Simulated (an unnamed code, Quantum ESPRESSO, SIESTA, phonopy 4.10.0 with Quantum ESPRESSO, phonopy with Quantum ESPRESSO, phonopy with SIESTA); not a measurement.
# LiMo (Pm-3m): zone-centre modes from displaced atoms

Wanted: relaxed cell and Γ modes of LiMo (Pm-3m), from more than one program.

Program: Quantum ESPRESSO 7.5. Level of theory: DFT PBEsol, scalar-relativistic, plane waves, PseudoDojo norm-conserving pseudopotentials (first level). Results are calculated unless marked as measured.

The structure was built from a prototype and need not be the compound's stable phase.

**1. Set-up**

The structure is cubic, space group Pm-3m (No. 221). Conventional cell: a = 3.264 Å, b = 3.264 Å, c = 3.264 Å, α = 90.00°, β = 90.00°, γ = 90.00°. Nearest to Li lie 8 Mo at 2.83 Å. Nearest to Mo lie 8 Li at 2.83 Å. Farther neighbours are not listed.

**2. A probe with smearing**

A cheap run with smearing and empty bands tells whether the crystal has a gap, which sets the smearing width and the k meshes later on.

This step: DFT PBEsol, scalar-relativistic, plane waves, PAW; PAW set soft_1 (unnamed code).

Contents of input.yaml:

```yaml
crystal:
  lattice:
    - [3.26388536, 0.0, 0.0]
    - [0.0, 3.26388536, 0.0]
    - [0.0, 0.0, 3.26388536]
  atoms:
    - { symbol: Li, position: [0.0, 0.0, 0.0] }
    - { symbol: Mo, position: [0.5, 0.5, 0.5] }
kpoints:
  mp_grid: { grid: [6, 6, 6] }
hamiltonian:
  xc: pbesol
  pseudopotentials: { kind: paw, paw: { folder: soft_1 }, xc_functional: pbe }
scf:
  occupations: { method: gaussian, width: 0.1 }
output:
  forces: true
  stress: true
  eigenvalues: true
```

The run is started by

```
$ dft run input.yaml --threads 2 --pin off --max-ram 5120MiB --backend cpu --events-out ev --progress --plain --runs-dir out
```

Numbers of over 12 decimals in the logs are rounded to 6 here.

What it wrote:

```text
Engine: dft, aarch64-unknown-linux-gnu
Pseudopotentials: kind: paw
Pseudopotential: Li, paw, valence charge 3, recommended cutoff 420 eV (normal), soft_1/Li.paw
Pseudopotential: Mo, paw, valence charge 14, recommended cutoff 420 eV (normal), soft_1/Mo.paw
Functional definition: PBEsol
  exchange = pbesol_x
  correlation = pbesol_c
Crystal: 2 atoms, lattice volume = 34.770 Å³
Basis set: ecut = 420 eV, 691 PW (Γ), exchange–correlation on 48×48×48 points (8 copies of the dense FFT grid, shifted against one another)
Bands: 13, of which v1, the nominal top of the filled ones, is band 9 counted from 1 (8 counted from 0)
Symmetry: 48 space group operations
Space group: Pm-3m (ITA 221), of the structure as read, at distance tolerance 3.3e-5 Å
k-points: 20 of 216
Non-local potential: Li, projectors of the file, l = 0: 3, l = 1: 2, l = 2: 1
Non-local potential: Mo, projectors of the file, l = 0: 3, l = 1: 2, l = 2: 2, l = 3: 1
[...]
E_ewald      = -1431.651665
  E_core_change = 0.209300  (= ΣΔE_core)
  E_smearing   = -0.012916  (= −TS)
  E_closure    = -0.000000  (closes the sum)
  Σ components = -5097.926490   (vs F -5097.926490, Δ=0.00e0)
--- Forces (eV/Å), atoms counted from 1 ---
  atom   1  Li    -0.00000000     0.00000000     0.00000000
  atom   2  Mo     0.00000000    -0.00000000     0.00000000
  max |Σ_I F_I| component: 6.31e-30 eV/Å
--- Stress (GPa, compression-positive) ---
      -19.631600       0.000000       0.000000
        0.000000     -19.631600       0.000000
        0.000000       0.000000     -19.631600
  P = ⅓ Tr σ = -19.6316 GPa (-196.316 kbar)
--- Band table (eV; the first three rows and the last of 20) ---
  k-point 0: bands = [... 5 lower, 4.4051, 7.4276, 7.4276, 10.6086, 10.6086, 10.6086, 16.5377, 16.5377]
  k-point 1: bands = [... 5 lower, 4.7782, 7.5317, 7.6735, 10.1806, 10.1806, 10.6413, 15.2872, 17.3785]
  k-point 2: bands = [... 5 lower, 5.5630, 7.7535, 8.3533, 9.5018, 9.5018, 10.7077, 13.3696, 19.3274]
  k-point 19: bands = [... 5 lower, 7.0578, 7.0578, 7.0578, 11.6847, 11.6847, 14.8537, 14.8537, 14.8537]
[key lines of the parts left out:]
SCF converged after 8 iterations
Free energy (F): -5097.926490 eV
Fermi energy:    9.278333 eV
```

Wall time 0.61 s (2 threads of Arm Neoverse V1, shared host); peak memory 0.28 GiB; 1 s of CPU time.

Numbers from this step:

| Quantity | Value |
| --- | --- |
| pressure | -19.63 GPa |
| volume per atom | 17.38 Å³ |
| gap on the k-mesh | 0 eV |

No gap opens on this mesh, so smearing is kept; the start stands at -20 GPa.

**3. Relaxing the cell, Quantum ESPRESSO PBEsol**

A level has its own equilibrium cell, which is sought here; levels that aren't relaxed below take the first one's cell. Plane waves with PseudoDojo NC potentials: the basis doesn't move with the atoms and converges with the cutoff.

This step: DFT PBEsol, scalar-relativistic, plane waves, PseudoDojo norm-conserving pseudopotentials (Quantum ESPRESSO 7.5).

Contents of relax.py:

```python
import os
import numpy as np
from ase.io import read, write
from ase.calculators.espresso import Espresso, EspressoProfile
from ase.constraints import FixSymmetry
from ase.optimize import BFGS
from ase.filters import FrechetCellFilter

def calculator(label):
    return Espresso(profile=EspressoProfile(command='mpirun -n 2 pw.x -nk 2', pseudo_dir=os.path.abspath('pseudo')), directory=label,
                    pseudopotentials={'Li': 'Li.upf', 'Mo': 'Mo.upf'}, kpts=(14, 14, 14),
                    input_data=dict(ecutwfc=84.0, ecutrho=336.0, occupations='smearing', smearing='fd', degauss=0.00735, conv_thr=1e-10,
                                    mixing_beta=0.7, electron_maxstep=200, tprnfor=True, tstress=True))

atoms = read('POSCAR')
atoms.set_constraint(FixSymmetry(atoms, symprec=1e-3))
atoms.calc = calculator('relax')
opt = BFGS(FrechetCellFilter(atoms), trajectory='relax.traj')
if not opt.run(fmax=0.002, steps=80):
    raise RuntimeError('relaxation not converged')
print('cell', atoms.cell.cellpar().round(4), 'volume per atom', round(atoms.get_volume() / len(atoms), 4))
```

Contents of POSCAR:

```
Li Mo
 1.0000000000000000
     3.2638853600000002    0.0000000000000000    0.0000000000000000
     0.0000000000000000    3.2638853600000002    0.0000000000000000
     0.0000000000000000    0.0000000000000000    3.2638853600000002
 Li  Mo 
   1   1
Direct
  0.0000000000000000  0.0000000000000000  0.0000000000000000
  0.5000000000000000  0.5000000000000000  0.5000000000000000
```

The run is started by

```
$ python relax.py
```

What it wrote:

```text
[clock times left out]
Step          Energy          fmax
BFGS:    0    -2104.430150        2.074332
BFGS:    1    -2104.605085        1.857207
BFGS:    2    -2105.095842        0.501584
BFGS:    3    -2105.117715        0.145589
BFGS:    4    -2105.119905        0.007428
BFGS:    5    -2105.119910        0.000119
cell [ 2.9574  2.9574  2.9574 90.     90.     90.    ] volume per atom 12.9336
```

Relaxation path:

```tsv
step	energy less that of the first step (eV)	volume (Å³)
1	0.0000	34.77
2	-0.1749	33.26
3	-0.6657	24.64
4	-0.6876	26.26
5	-0.6898	25.89
6	-0.6898	25.87
```

```tsv
conventional cell, symmetrised	before	after	change
a (Å)	3.264	2.957	-9.4 %
b (Å)	3.264	2.957	-9.4 %
c (Å)	3.264	2.957	-9.4 %
volume (Å³/atom)	17.38	12.93	-25.6 %
```

Final coordinates:

```
CELL_PARAMETERS angstrom
2.95744 0.00000 0.00000
0.00000 2.95744 0.00000
0.00000 0.00000 2.95744
ATOMIC_POSITIONS crystal
Li 0.00000 0.00000 0.00000
Mo 0.50000 0.50000 0.50000
```

Numbers from this step:

```
volume per atom : 12.93 Å³
```

The cutoff is raised for this step, since the stress converges more slowly than the forces and a low one would shrink the cell.

**4. Forces on displaced atoms, Quantum ESPRESSO PBEsol (own cell)**

At the zone centre all cells move alike, so single atoms of the unit cell are moved, by 0.01 Å along the few directions that symmetry leaves unlike.

Contents of forces.py:

```python
import os
import numpy as np
from ase.io import read, write
from ase.calculators.espresso import Espresso, EspressoProfile
from glob import glob

def calculator(label):
    return Espresso(profile=EspressoProfile(command='mpirun -n 2 pw.x -nk 2', pseudo_dir=os.path.abspath('pseudo')), directory=label,
                    pseudopotentials={'Li': 'Li.upf', 'Mo': 'Mo.upf'}, kpts=(14, 14, 14),
                    input_data=dict(ecutwfc=72.0, ecutrho=288.0, occupations='smearing', smearing='fd', degauss=0.00735, conv_thr=1e-10,
                                    mixing_beta=0.7, electron_maxstep=200, tprnfor=True, tstress=False))

forces = []
for name in sorted(glob('POSCAR-*')):
    atoms = read(name, format='vasp')
    atoms.calc = calculator(name.replace('POSCAR', 'disp'))
    forces.append(atoms.get_forces())
    print(name, 'energy', round(atoms.get_potential_energy(), 6), 'eV  largest force', round(float(abs(forces[-1]).max()), 5), 'eV/A', flush=True)
np.save('forces.npy', np.array(forces))
```

Contents of POSCAR:

```
Li Mo
 1.0000000000000000
     2.9574436999999998    0.0000000000000000    0.0000000000000000
     0.0000000000000000    2.9574436999999998    0.0000000000000000
     0.0000000000000000    0.0000000000000000    2.9574436999999998
 Li  Mo 
   1   1
Direct
  0.0000000000000000  0.0000000000000000  0.0000000000000000
  0.4999999999999999  0.4999999999999999  0.4999999999999999
```

Contents of displace.py:

```python
import phonopy
from phonopy.interface.calculator import read_crystal_structure, write_supercells_with_displacements

cell, info = read_crystal_structure('POSCAR', interface_mode='vasp')
ph = phonopy.Phonopy(cell, supercell_matrix=[1, 1, 1], primitive_matrix='P')
ph.generate_displacements(distance=0.01)
write_supercells_with_displacements('vasp', ph.supercell, ph.supercells_with_displacements)
ph.save('phonopy_disp.yaml')
print(len(ph.supercells_with_displacements), 'displaced supercells of', len(ph.supercell), 'atoms')
```

The run is started by

```
$ python displace.py
$ python forces.py
```

What it wrote:

```text
POSCAR-001 energy -2105.115523 eV  largest force 0.06746 eV/A
POSCAR-002 energy -2105.115523 eV  largest force 0.06746 eV/A
```

Hardware: 2 MPI ranks.

The largest force component is 0.067 eV/Å.

**5. Force constants by phonopy, Quantum ESPRESSO PBEsol (own cell)**

Forces over shifts give the constants, symmetry fills in the rest, and the drift of the forces is removed so that the acoustic modes vanish at Γ.

Contents of phonons.py:

```python
import numpy as np
import phonopy

ph = phonopy.load('phonopy_disp.yaml', produce_fc=False, is_nac=False)
f = np.load('forces.npy')
ph.forces = f - f.mean(axis=1, keepdims=True)
ph.produce_force_constants()
ph.symmetrize_force_constants()
ph.run_qpoints([[0, 0, 0]])
print('THz', np.round(ph.qpoints.frequencies[0], 3))
ph.set_irreps([0, 0, 0], degeneracy_tolerance=0.05)
ph.show_irreps()
```

The run is started by

```
$ python phonons.py
```

What it wrote:

```text
THz [-0.   -0.    0.   15.96 15.96 15.96]

-------------------------------
  Irreducible representations
-------------------------------
q-point: [0. 0. 0.]
Point group: m-3m
Point group at q-point: m-3m

Original rotation matrices:

     1         2         3         4         5         6
 --------  --------  --------  --------  --------  --------
  1  0  0  -1  0  0   0 -1  0   0  1  0  -1  0  0   1  0  0
  0  1  0   0 -1  0   1  0  0  -1  0  0   0 -1  0   0  1  0
  0  0  1   0  0 -1   0  0  1   0  0 -1   0  0  1   0  0 -1

     7         8         9        10        11        12
 --------  --------  --------  --------  --------  --------
  0  1  0   0 -1  0   1  0  0  -1  0  0   0 -1  0   0  1  0
 -1  0  0   1  0  0   0 -1  0   0  1  0  -1  0  0   1  0  0
  0  0  1   0  0 -1   0  0 -1   0  0  1   0  0 -1   0  0  1

    13        14        15        16        17        18
 --------  --------  --------  --------  --------  --------
 -1  0  0   1  0  0   0  1  0   0 -1  0   0  0  1   0  0 -1
  0  1  0   0 -1  0   1  0  0  -1  0  0   1  0  0  -1  0  0
  0  0 -1   0  0  1   0  0 -1   0  0  1   0  1  0   0 -1  0

    19        20        21        22        23        24
 --------  --------  --------  --------  --------  --------
  0  0  1   0  0 -1   0  0  1   0  0 -1   0  0  1   0  0 -1
  0 -1  0   0  1  0  -1  0  0   1  0  0   0  1  0   0 -1  0
  1  0  0  -1  0  0   0 -1  0   0  1  0  -1  0  0   1  0  0

    25        26        27        28        29        30
 --------  --------  --------  --------  --------  --------
  0  0 -1   0  0  1   0  0 -1   0  0  1   0  0 -1   0  0  1
  1  0  0  -1  0  0   0 -1  0   0  1  0  -1  0  0   1  0  0
  0 -1  0   0  1  0  -1  0  0   1  0  0   0  1  0   0 -1  0

    31        32        33        34        35        36
 --------  --------  --------  --------  --------  --------
  0  0 -1   0  0  1   0  1  0   0 -1  0   1  0  0  -1  0  0
[...]
37        38        39        40        41        42
 --------  --------  --------  --------  --------  --------
[...]
43        44        45        46        47        48
 --------  --------  --------  --------  --------  --------
[...]
Transformation matrix:

 1.000  0.000  0.000
 0.000  1.000  0.000
 0.000  0.000  1.000

Rotation matrices after transformation matrix:

     E         i        C4        S4       C4^2       sgh
 --------  --------  --------  --------  --------  --------
[...]
C4        S4       C4^2       sgh       C2        sgd
 --------  --------  --------  --------  --------  --------
[...]
C4^2       sgh       C2        sgd       C3        S6
 --------  --------  --------  --------  --------  --------
[...]
C2        sgd       C3        S6        C4        S4
 --------  --------  --------  --------  --------  --------
[...]
C3        S6        C2        sgd       C3        S6
 --------  --------  --------  --------  --------  --------
[...]
C4        S4        C3        S6        C4        S4
 --------  --------  --------  --------  --------  --------
[...]
0  1  0   0 -1  0   0  0  1   0  0 -1   0  0  1   0  0 -1
  1  0  0  -1  0  0   1  0  0  -1  0  0   0 -1  0   0  1  0

    C3        S6        C2        sgd       C3        S6
 --------  --------  --------  --------  --------  --------
  0 -1  0   0  1  0  -1  0  0   1  0  0   0 -1  0   0  1  0
  0  0  1   0  0 -1   0  0  1   0  0 -1   0  0 -1   0  0  1
 -1  0  0   1  0  0   0  1  0   0 -1  0   1  0  0  -1  0  0

    C2        sgd       C3        S6        C4        S4
 --------  --------  --------  --------  --------  --------
 -1  0  0   1  0  0   0  1  0   0 -1  0   1  0  0  -1  0  0
  0  0 -1   0  0  1   0  0 -1   0  0  1   0  0 -1   0  0  1
  0 -1  0   0  1  0  -1  0  0   1  0  0   0  1  0   0 -1  0

Character table:

  1 (  -0.000): T1u
    ( 3,   0.0) ( 3, 180.0) ( 1,   0.0) ( 1, 180.0) ( 1, 180.0) ( 1,   0.0)
    ( 1,   0.0) ( 1, 180.0) ( 1, 180.0) ( 1,   0.0) ( 1, 180.0) ( 1,   0.0)
    ( 1, 180.0) ( 1,   0.0) ( 1, 180.0) ( 1,   0.0) ( 0,   0.0) ( 0,   0.0)
    ( 1, 180.0) ( 1,   0.0) ( 0,   0.0) ( 0,   0.0) ( 1,   0.0) ( 1, 180.0)
    ( 0,   0.0) ( 0,   0.0) ( 1, 180.0) ( 1,   0.0) ( 0,   0.0) ( 0,   0.0)
    ( 1,   0.0) ( 1, 180.0) ( 0,   0.0) ( 0,   0.0) ( 1,   0.0) ( 1, 180.0)
    ( 0,   0.0) ( 0,   0.0) ( 1, 180.0) ( 1,   0.0) ( 0,   0.0) ( 0,   0.0)
    ( 1, 180.0) ( 1,   0.0) ( 0,   0.0) ( 0,   0.0) ( 1,   0.0) ( 1, 180.0)

  4 (  15.960): T1u
    ( 3,   0.0) ( 3, 180.0) ( 1,   0.0) ( 1, 180.0) ( 1, 180.0) ( 1,   0.0)
    ( 1,   0.0) ( 1, 180.0) ( 1, 180.0) ( 1,   0.0) ( 1, 180.0) ( 1,   0.0)
    ( 1, 180.0) ( 1,   0.0) ( 1, 180.0) ( 1,   0.0) ( 0,   0.0) ( 0,   0.0)
    ( 1, 180.0) ( 1,   0.0) ( 0,   0.0) ( 0,   0.0) ( 1,   0.0) ( 1, 180.0)
    ( 0,   0.0) ( 0,   0.0) ( 1, 180.0) ( 1,   0.0) ( 0,   0.0) ( 0,   0.0)
    ( 1,   0.0) ( 1, 180.0) ( 0,   0.0) ( 0,   0.0) ( 1,   0.0) ( 1, 180.0)
    ( 0,   0.0) ( 0,   0.0) ( 1, 180.0) ( 1,   0.0) ( 0,   0.0) ( 0,   0.0)
    ( 1, 180.0) ( 1,   0.0) ( 0,   0.0) ( 0,   0.0) ( 1,   0.0) ( 1, 180.0)
```

Worked out from the results:

```
highest optical zone-centre mode (no LO-TO term) : 532.4 cm⁻¹
lowest optical zone-centre mode                  : 532.4 cm⁻¹
```

No LO-TO term; unit eigenvectors of the mass-weighted matrix. The modes at Γ (shares of kinetic energy by element, %):

```tsv
mode	frequency (cm⁻¹)	symmetry	Li %	Mo %
1	0.0	T1u	7	93
2	0.0	T1u	7	93
3	0.0	T1u	7	93
4	532.4	T1u	93	7
5	532.4	T1u	93	7
6	532.4	T1u	93	7
```

Displacements in mode 6 (532.4 cm⁻¹), the largest set to 1:
```
Li1  0.00  0.00  1.00
Mo2  0.00  0.00 -0.07
```

The lowest optical mode at Γ lies at 532 cm⁻¹.

**6. Displaced cells, SIESTA PBEsol SZP**

Strictly confined atomic orbitals (SZP) keep the basis small; forces then carry an error of the basis and a ripple from the real-space grid.

This step: DFT PBEsol, numerical atomic orbitals (SZP), PseudoDojo norm-conserving pseudopotentials converted to PSML (SIESTA 5.4.2).

Contents of forces.py:

```python
import os
import numpy as np
from ase.io import read, write
from ase.units import Rydberg
from ase.calculators.siesta import Siesta
from ase.calculators.siesta.parameters import Species
from glob import glob

def calculator(label):
    return Siesta(label='siesta', directory=label, command='mpirun -n 2 siesta < PREFIX.fdf > PREFIX.out', xc='PBEsol', basis_set='SZP',
                  energy_shift=0.002 * Rydberg, mesh_cutoff=800 * Rydberg, spin='non-polarized', pseudo_path=os.path.abspath('pseudo'), symlink_pseudos=True,
                  species=[Species(symbol=e, basis_set='SZP', pseudopotential=e + '.psml') for e in ['Li', 'Mo']],
                  fdf_arguments={'kgrid.MonkhorstPack': ['14 0 0 0.0', '0 14 0 0.0', '0 0 14 0.0'], 'SCF.DM.Tolerance': 1e-6, 'MaxSCFIterations': 200, 'SCF.MustConverge': True,
                                 'ElectronicTemperature': '0.1 eV', 'SCF.Mixer.Weight': 0.2, 'SCF.Mixer.History': 8, 'Diag.ParallelOverK': True, 'PAO.Polarization.NonPerturbative': True,
                                 'Grid.CellSampling': ['0.5 0.5 0.0', '0.5 0.0 0.5', '0.0 0.5 0.5']})

forces = []
for name in sorted(glob('POSCAR-*')):
    atoms = read(name, format='vasp')
    atoms.calc = calculator(name.replace('POSCAR', 'disp'))
    forces.append(atoms.get_forces())
    print(name, 'energy', round(atoms.get_potential_energy(), 6), 'eV  largest force', round(float(abs(forces[-1]).max()), 5), 'eV/A', flush=True)
np.save('forces.npy', np.array(forces))
```

POSCAR is that of step 4.

displace.py is that of step 4.

The run is started by

```
$ python displace.py
$ python forces.py
```

What it wrote:

```text
POSCAR-001 energy -2104.460142 eV  largest force 0.07141 eV/A
POSCAR-002 energy -2104.460144 eV  largest force 0.07135 eV/A
```

Worked out from the results:

* net force left over, by displaced cell: 6.00e-5, 1.60e-4 eV/Å

The largest force component is 0.071 eV/Å.

[end of part 1 of 2]

[Host names and launcher messages were left out of these logs when they were recorded.]

[Logs are printed without paths, hosts, clocks, repeated set-up lines and the standing remarks that a program may print on its own settings, such as how far it seeks lower states.]

[Hosts, paths, dates, database ids (printed as entryN), source tags and the programs' standing remarks are cut or masked in the printed files.]
